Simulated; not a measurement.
## Ga(1−x)Al(x)As (zinc blende start): ordered cells across the composition range

Aim: how do volume, mixing energy and zone-centre response change with x in Ga(1−x)Al(x)As (zinc blende start)?

Main program and level: unnamed code; DFT LDA, scalar-relativistic, plane waves, PAW; PAW set soft_1.

Most raw output is cut from this account.

## (1) Starting point

The structure is cubic, space group F-43m (No. 216). Conventional cell: a = 5.650 Å, b = 5.650 Å, c = 5.650 Å, α = 90.00°, β = 90.00°, γ = 90.00°. Ga has 4 As at 2.45 Å nearest. As has 4 Ga at 2.45 Å nearest. Farther neighbours are not listed.

As a file:

```cif
data_structure
_symmetry_space_group_name_H-M 'P 1'
_symmetry_Int_Tables_number 1
_cell_length_a 5.6500
_cell_length_b 5.6500
_cell_length_c 5.6500
_cell_angle_alpha 90.000
_cell_angle_beta 90.000
_cell_angle_gamma 90.000
_cell_volume 180.36
loop_
_atom_site_label
_atom_site_type_symbol
_atom_site_fract_x
_atom_site_fract_y
_atom_site_fract_z
_atom_site_occupancy
Ga1 Ga 0.00000 0.00000 0.00000 1
Ga2 Ga 0.50000 0.50000 0.00000 1
Ga3 Ga 0.50000 0.00000 0.50000 1
Ga4 Ga 0.00000 0.50000 0.50000 1
As5 As 0.25000 0.25000 0.25000 1
As6 As 0.75000 0.75000 0.25000 1
As7 As 0.75000 0.25000 0.75000 1
As8 As 0.25000 0.75000 0.75000 1
```

## (2) First relaxation: x = 0

The cell for x = 0 and its atoms are relaxed from a typed start.

The input, input.yaml:

```yaml
crystal:
  lattice:
    - [5.65, 0.0, 0.0]
    - [0.0, 5.65, 0.0]
    - [0.0, 0.0, 5.65]
  atoms:
    - { symbol: Ga, position: [0.0, 0.0, 0.0] }
    - { symbol: Ga, position: [0.5, 0.5, 0.0] }
    - { symbol: Ga, position: [0.5, 0.0, 0.5] }
    - { symbol: Ga, position: [0.0, 0.5, 0.5] }
    - { symbol: As, position: [0.25, 0.25, 0.25] }
    - { symbol: As, position: [0.75, 0.75, 0.25] }
    - { symbol: As, position: [0.75, 0.25, 0.75] }
    - { symbol: As, position: [0.25, 0.75, 0.75] }
kpoints:
  mp_grid: { grid: [6, 6, 6] }
hamiltonian:
  xc: lda
  pseudopotentials: { kind: paw, paw: { folder: soft_1 }, xc_functional: pbe }
scf:
  occupations: { method: gaussian, width: 0.02 }
output:
  forces: true
  stress: true
  eigenvalues: true
relax:
  adjacent_minimum: "off"
  f_tol: 0.004
  max_steps: 80
  cell: { stress_tol: 0.04 }
```

Command:

```console
$ dft run input.yaml --threads 4 --pin off --max-ram 16384MiB --backend cpu --events-out ev --progress --plain --runs-dir out
```

Elapsed: 29 s, on 4 threads of Arm Neoverse V1, shared host; peak memory 0.66 GiB.

Relaxation path:

```
step  energy less that of the first step (eV)  largest force component (eV/Å)  pressure (GPa)  volume (Å³)
   1                                   0.0000                          0.0000           -1.76       180.36
   2                                  -0.0253                          0.0000           -0.22       176.44
   3                                  -0.0257                          0.0000            0.01       175.88
  4*                                  -0.0251                          0.0000            0.01       175.88
```

Relaxation steps marked * repeat the geometry before them on a plane-wave basis chosen anew for their cell, so energy and pressure can jump there.

Forces are held to the 96 operations that the run works with; a distortion that breaks them can't arise in this run.

```
conventional cell, symmetrised  before  after  change
                         a (Å)   5.650  5.603  -0.8 %
                         b (Å)   5.650  5.603  -0.8 %
                         c (Å)   5.650  5.603  -0.8 %
              volume (Å³/atom)   22.55  21.99  -2.5 %
```

Numbers from this step:

```yaml
pressure: 0.009538 GPa
gap_on_the_k_mesh: 0.4921 eV
volume_per_atom: 21.99 Å³
```

The relaxation ends at 21.99 Å³/atom.

## (3) A member of the series: x = 0

The relaxation for x = 0 is finished with tight tolerances.

input.yaml, the sections that differ from step 2:

```yaml
crystal:
  lattice:
    - [5.6028064624, 0.0, 0.0]
    - [0.0, 5.6028064624, 0.0]
    - [0.0, 0.0, 5.6028064624]
  atoms:
    - { symbol: Ga, position: [0.0, 0.0, 0.0] }
    - { symbol: Ga, position: [0.5, 0.5, 0.0] }
    - { symbol: Ga, position: [0.5, 0.0, 0.5] }
    - { symbol: Ga, position: [0.0, 0.5, 0.5] }
    - { symbol: As, position: [0.25, 0.25, 0.25] }
    - { symbol: As, position: [0.75, 0.75, 0.25] }
    - { symbol: As, position: [0.75, 0.25, 0.75] }
    - { symbol: As, position: [0.25, 0.75, 0.75] }
scf:
  occupations: { method: fixed }
relax:
  adjacent_minimum: "off"
  f_tol: 0.001
  max_steps: 60
  cell: { stress_tol: 0.01 }
# kpoints, hamiltonian, output: as in step 2
```

Wall time 17 s (4 threads); peak memory 0.63 GiB; 68 s of CPU time.

Little changed from the start: no atom moved by 0.005 Å and no cell edge by 0.1 %.

The forces vanish by symmetry.

## (4) Zone-centre modes of the member: x = 0

The zone-centre modes follow for x = 0, with the response to a field. This cell is a multiple of the primitive cell of the parent lattice, whose zone-edge modes fold onto its centre.

Changes to input.yaml since step 3:

```diff
@@ -22,9 +22,6 @@
 output:
-  forces: true
-  stress: true
   eigenvalues: true
-relax:
-  adjacent_minimum: "off"
-  f_tol: 0.001
-  max_steps: 60
-  cell: { stress_tol: 0.01 }
+phonons:
+  method: dfpt
+  dielectric: true
+  rigid_motions: translations
```

Elapsed: 3.6 min, on 4 threads; peak memory 3.4 GiB.

This step gave:

```yaml
sum_rule_residual_before_enforcement: 6.94e-5 eV/Å²
miss_of_the_charge_sum_rule: 0.3050 e
estimated_error_of_the_dielectric_tensor: 1.589
estimated_error_of_the_born_charges: 0.8560 e
mean_high_frequency_dielectric_constant: 14.79
largest_born_charge_third_of_the_trace: 2.096 e
mean_static_dielectric_constant: 16.67
top_of_the_zone_centre_spectrum_with_the_field: 285.5 cm⁻¹
highest_mode_at_the_zone_centre_of_this_cell_no_lo_to_term: 268.9 cm⁻¹
lowest_mode_at_the_zone_centre_of_this_cell_translations_apart: 75.29 cm⁻¹
```

Without the LO-TO term. Patterns of degenerate modes are one choice out of their space. The modes at Γ (shares of kinetic energy by element, %):

```
mode  frequency (cm⁻¹)  Ga %  As %
   1               0.0    48    52
   2               0.0    48    52
   3               0.0    48    52
   4              75.3    56    44
   5              75.3    56    44
   6              75.3    56    44
   7              75.3    56    44
   8              75.3    56    44
   9              75.3    56    44
  10             220.9     0   100
  11             220.9     0   100
  12             220.9     0   100
  13             236.2   100     0
  14             236.2   100     0
  15             236.2   100     0
  16             253.7    44    56
  17             253.7    44    56
  18             253.7    44    56
  19             253.7    44    56
  20             253.7    44    56
  21             253.7    44    56
  22             268.9    52    48
  23             268.9    52    48
  24             268.9    52    48
```

Displacements in mode 5 (75.3 cm⁻¹), the largest set to 1:
```
Ga1  0.06 -0.20  0.85
Ga2 -0.75 -0.21 -0.85
Ga3  0.75  0.20 -0.82
Ga4 -0.06  0.21  0.82
As5 -0.16  0.42  0.35
As6 -0.19 -1.00 -0.35
As7  0.19 -0.42  0.34
As8  0.16  1.00 -0.34
```

Displacements in mode 16 (253.7 cm⁻¹), the largest set to 1:
```
Ga1  0.02 -0.26  0.29
Ga2  1.00  0.59 -0.29
Ga3 -1.00  0.26  0.03
Ga4 -0.02 -0.59 -0.03
As5 -0.35 -0.70  1.00
As6 -0.01 -0.42 -1.00
As7  0.01  0.70  0.07
As8  0.35  0.42 -0.07
```

Levels of the cell without the LO-TO term. Infrared lines, with heights relative to the strongest:

```
position (cm⁻¹)  relative intensity
             75                 0.0
            221                 0.0
            236                 0.0
            254                 0.0
            269                 100
```

Without the field, and with the three translations set apart, the lowest mode of the cell is real, 75.3 cm⁻¹, and the highest lies at 268.9 cm⁻¹.

The log warns of the k mesh: “the force constants stand on the 6×6×6 k-mesh, whose period is 7.30 times the interband length at k = (0.0000, 0.0000, 0.0000), direct gap 0.492 eV, under 14: take them and everything formed from them as unconverged”. So the frequencies of this run count as unconverged too.

## (5) First relaxation: x = 1

The cell for x = 1 and its atoms are relaxed from a typed start.

System of this step: AlAs. Symmetry: F-43m, No. 216, cubic system. The conventional cell has a = 5.660 Å, b = 5.660 Å, c = 5.660 Å, α = 90.00°, β = 90.00°, γ = 90.00°. Nearest to Al lie 4 As at 2.45 Å. Nearest to As lie 4 Al at 2.45 Å. Farther neighbours are not listed.

The input, input.yaml:

```yaml
crystal:
  lattice:
    - [5.66, 0.0, 0.0]
    - [0.0, 5.66, 0.0]
    - [0.0, 0.0, 5.66]
  atoms:
    - { symbol: Al, position: [0.0, 0.0, 0.0] }
    - { symbol: Al, position: [0.5, 0.5, 0.0] }
    - { symbol: Al, position: [0.5, 0.0, 0.5] }
    - { symbol: Al, position: [0.0, 0.5, 0.5] }
    - { symbol: As, position: [0.25, 0.25, 0.25] }
    - { symbol: As, position: [0.75, 0.75, 0.25] }
    - { symbol: As, position: [0.75, 0.25, 0.75] }
    - { symbol: As, position: [0.25, 0.75, 0.75] }
kpoints:
  mp_grid: { grid: [6, 6, 6] }
hamiltonian:
  xc: lda
  pseudopotentials: { kind: paw, paw: { folder: soft_1 }, xc_functional: pbe }
scf:
  occupations: { method: gaussian, width: 0.02 }
output:
  forces: true
  stress: true
  eigenvalues: true
relax:
  adjacent_minimum: "off"
  f_tol: 0.004
  max_steps: 80
  cell: { stress_tol: 0.04 }
```

The job ended after 17 s (4 threads; peak memory 0.53 GiB).

Step by step:

```
step  energy less that of the first step (eV)  largest force component (eV/Å)  pressure (GPa)  volume (Å³)
   1                                   0.0000                          0.0000           -1.20       181.32
   2                                  -0.0116                          0.0000           -0.09       178.57
   3                                  -0.0116                          0.0000            0.00       178.36
  4*                                  -0.0113                          0.0000            0.00       178.36
```

Relaxation steps marked * repeat the geometry before them on a plane-wave basis chosen anew for their cell, so energy and pressure can jump there.

The run keeps the 96 symmetry operations that it works with, so distortions that break them were not tested.

```
conventional cell, symmetrised  before  after  change
                         a (Å)   5.660  5.629  -0.5 %
                         b (Å)   5.660  5.629  -0.5 %
                         c (Å)   5.660  5.629  -0.5 %
              volume (Å³/atom)   22.67  22.29  -1.6 %
```

The relaxation ends at 22.29 Å³/atom.

The cell shrank by 1.6 % in volume.

## (6) A member of the series: x = 1

The relaxation for x = 1 is finished with tight tolerances.

input.yaml, the sections that differ from step 5:

```yaml
crystal:
  lattice:
    - [5.6289683408, 0.0, 0.0]
    - [0.0, 5.6289683408, 0.0]
    - [0.0, 0.0, 5.6289683408]
  atoms:
    - { symbol: Al, position: [0.0, 0.0, 0.0] }
    - { symbol: Al, position: [0.5, 0.5, 0.0] }
    - { symbol: Al, position: [0.5, 0.0, 0.5] }
    - { symbol: Al, position: [0.0, 0.5, 0.5] }
    - { symbol: As, position: [0.25, 0.25, 0.25] }
    - { symbol: As, position: [0.75, 0.75, 0.25] }
    - { symbol: As, position: [0.75, 0.25, 0.75] }
    - { symbol: As, position: [0.25, 0.75, 0.75] }
scf:
  occupations: { method: fixed }
relax:
  adjacent_minimum: "off"
  f_tol: 0.001
  max_steps: 60
  cell: { stress_tol: 0.01 }
# kpoints, hamiltonian, output: as in step 5
```

The job ended after 9.3 s (4 threads; peak memory 0.52 GiB; 36 s of CPU time).

Little changed from the start: no atom moved by 0.005 Å and no cell edge by 0.1 %.

The forces vanish by symmetry.

## (7) Zone-centre modes of the member: x = 1

The zone-centre modes follow for x = 1, with the response to a field. This cell is a multiple of the primitive cell of the parent lattice, whose zone-edge modes fold onto its centre.

Changes to input.yaml since step 6:

```diff
@@ -22,9 +22,6 @@
 output:
-  forces: true
-  stress: true
   eigenvalues: true
-relax:
-  adjacent_minimum: "off"
-  f_tol: 0.001
-  max_steps: 60
-  cell: { stress_tol: 0.01 }
+phonons:
+  method: dfpt
+  dielectric: true
+  rigid_motions: translations
```

The job ended after 1.8 min (4 threads; peak memory 2.4 GiB).

Without the LO-TO term. Patterns of degenerate modes are one choice out of their space. The modes at Γ (shares of kinetic energy by element, %):

```
mode  frequency (cm⁻¹)  Al %  As %
   1               0.0    26    74
   2               0.0    26    74
   3               0.0    26    74
   4              94.5    27    73
   5              94.5    27    73
   6              94.5    27    73
   7              94.5    27    73
   8              94.5    27    73
   9              94.5    27    73
  10             213.1     0   100
  11             213.1     0   100
  12             213.1     0   100
  13             331.8    73    27
  14             331.8    73    27
  15             331.8    73    27
  16             331.8    73    27
  17             331.8    73    27
  18             331.8    73    27
  19             358.3    74    26
  20             358.3    74    26
  21             358.3    74    26
  22             388.7   100     0
  23             388.7   100     0
  24             388.7   100     0
```

Displacements in mode 5 (94.5 cm⁻¹), the largest set to 1:
```
Al1  0.28 -0.36 -0.10
Al2 -0.04  1.00  0.10
Al3  0.04  0.36 -0.67
Al4 -0.28 -1.00  0.67
As5 -0.06  0.40 -0.51
As6  0.69 -0.16  0.51
As7 -0.69 -0.40  0.82
As8  0.06  0.16 -0.82
```

Displacements in mode 23 (388.7 cm⁻¹), the largest set to 1:
```
Al1  0.00  1.00  0.16
Al2  0.00 -1.00  0.16
Al3  0.00  1.00 -0.16
Al4  0.00 -1.00 -0.16
As5  0.00  0.00  0.00
As6  0.00  0.00  0.00
As7  0.00  0.00  0.00
As8  0.00  0.00  0.00
```

Levels of the cell without the LO-TO term. Infrared lines, with heights relative to the strongest:

```
position (cm⁻¹)  relative intensity
             94                 0.0
            213                 0.0
            332                 0.0
            358                 100
            389                 0.0
```

Without the field, and with the three translations set apart, the lowest mode of the cell is real, 94.5 cm⁻¹, and the highest lies at 388.7 cm⁻¹.

The log warns of the k mesh: “the force constants stand on the 6×6×6 k-mesh, whose period is 10.70 times the interband length at k = (0.0000, 0.0000, 0.0000), direct gap 1.325 eV, under 14: take them and everything formed from them as unconverged”. So the frequencies of this run count as unconverged too.

## (8) First relaxation: x = 0.5

The cell for x = 0.5 and its atoms are relaxed from a typed start.

System of this step: AlGaAs2. It takes space group P-4m2 (No. 115, tetragonal). The conventional cell has a = 3.999 Å, b = 3.999 Å, c = 5.655 Å, α = 90.00°, β = 90.00°, γ = 90.00°. Nearest to Al lie 4 As at 2.45 Å. Nearest to Ga lie 4 As at 2.45 Å. Nearest to As lie 2 Al at 2.45 Å and 2 Ga at 2.45 Å. Farther neighbours are not listed.

The input, input.yaml:

```yaml
crystal:
  lattice:
    - [5.655, 0.0, 0.0]
    - [0.0, 5.655, 0.0]
    - [0.0, 0.0, 5.655]
  atoms:
    - { symbol: Al, position: [0.0, 0.0, 0.0] }
    - { symbol: Al, position: [0.5, 0.5, 0.0] }
    - { symbol: Ga, position: [0.5, 0.0, 0.5] }
    - { symbol: Ga, position: [0.0, 0.5, 0.5] }
    - { symbol: As, position: [0.25, 0.25, 0.25] }
    - { symbol: As, position: [0.75, 0.75, 0.25] }
    - { symbol: As, position: [0.75, 0.25, 0.75] }
    - { symbol: As, position: [0.25, 0.75, 0.75] }
kpoints:
  mp_grid: { grid: [6, 6, 6] }
hamiltonian:
  xc: lda
  pseudopotentials: { kind: paw, paw: { folder: soft_1 }, xc_functional: pbe }
scf:
  occupations: { method: gaussian, width: 0.02 }
output:
  forces: true
  stress: true
  eigenvalues: true
relax:
  adjacent_minimum: "off"
  f_tol: 0.004
  max_steps: 80
  cell: { stress_tol: 0.04 }
```

Run time: 51 s. Hardware: 4 threads; peak memory 0.69 GiB.

The steps of the relaxation:

```
step  energy less that of the first step (eV)  largest force component (eV/Å)  pressure (GPa)  volume (Å³)
   1                                   0.0000                          0.0141           -1.44       180.84
   2                                  -0.0169                          0.0007           -0.14       177.58
   3                                  -0.0171                          0.0005            0.01       177.23
  4*                                  -0.0166                          0.0005            0.00       177.23
```

Relaxation steps marked * repeat the geometry before them on a plane-wave basis chosen anew for their cell, so energy and pressure can jump there.

The run keeps the 16 symmetry operations that it works with, so distortions that break them were not tested.

```
     cell as run  before  after  change
           a (Å)   5.655  5.618  -0.6 %
           b (Å)   5.655  5.618  -0.6 %
           c (Å)   5.655  5.614  -0.7 %
volume (Å³/atom)   22.61  22.15  -2.0 %
```

The relaxation ends at 22.15 Å³/atom.

The cell shrank by 2.0 % in volume.

## (9) A member of the series: x = 0.5

The relaxation for x = 0.5 is finished with tight tolerances.

input.yaml, the sections that differ from step 8:

```yaml
crystal:
  lattice:
    - [5.6184956224, 0.0, 0.0]
    - [0.0, 5.6184956224, 0.0]
    - [0.0, 0.0, 5.6142467811]
  atoms:
    - { symbol: Al, position: [0.0, 0.0, 0.0] }
    - { symbol: Al, position: [0.5, 0.5, 0.0] }
    - { symbol: Ga, position: [0.5, 0.0, 0.5] }
    - { symbol: Ga, position: [0.0, 0.5, 0.5] }
    - { symbol: As, position: [0.25, 0.25, 0.2502210649] }
    - { symbol: As, position: [0.75, 0.75, 0.2502210649] }
    - { symbol: As, position: [0.75, 0.25, 0.7497789351] }
    - { symbol: As, position: [0.25, 0.75, 0.7497789351] }
scf:
  occupations: { method: fixed }
relax:
  adjacent_minimum: "off"
  f_tol: 0.001
  max_steps: 60
  cell: { stress_tol: 0.01 }
# kpoints, hamiltonian, output: as in step 8
```

Elapsed: 29 s, on 4 threads; peak memory 0.67 GiB.

Little changed from the start: no atom moved by 0.005 Å and no cell edge by 0.1 %.

The largest force component left is 0.52 meV/Å.

[end of part 1 of 2]

[Logs are printed without paths, hosts, clocks, repeated set-up lines and the standing remarks that a program may print on its own settings, such as how far it seeks lower states.]

[Hosts, paths, dates, database ids (printed as entryN), source tags and the programs' standing remarks are cut or masked in the printed files.]
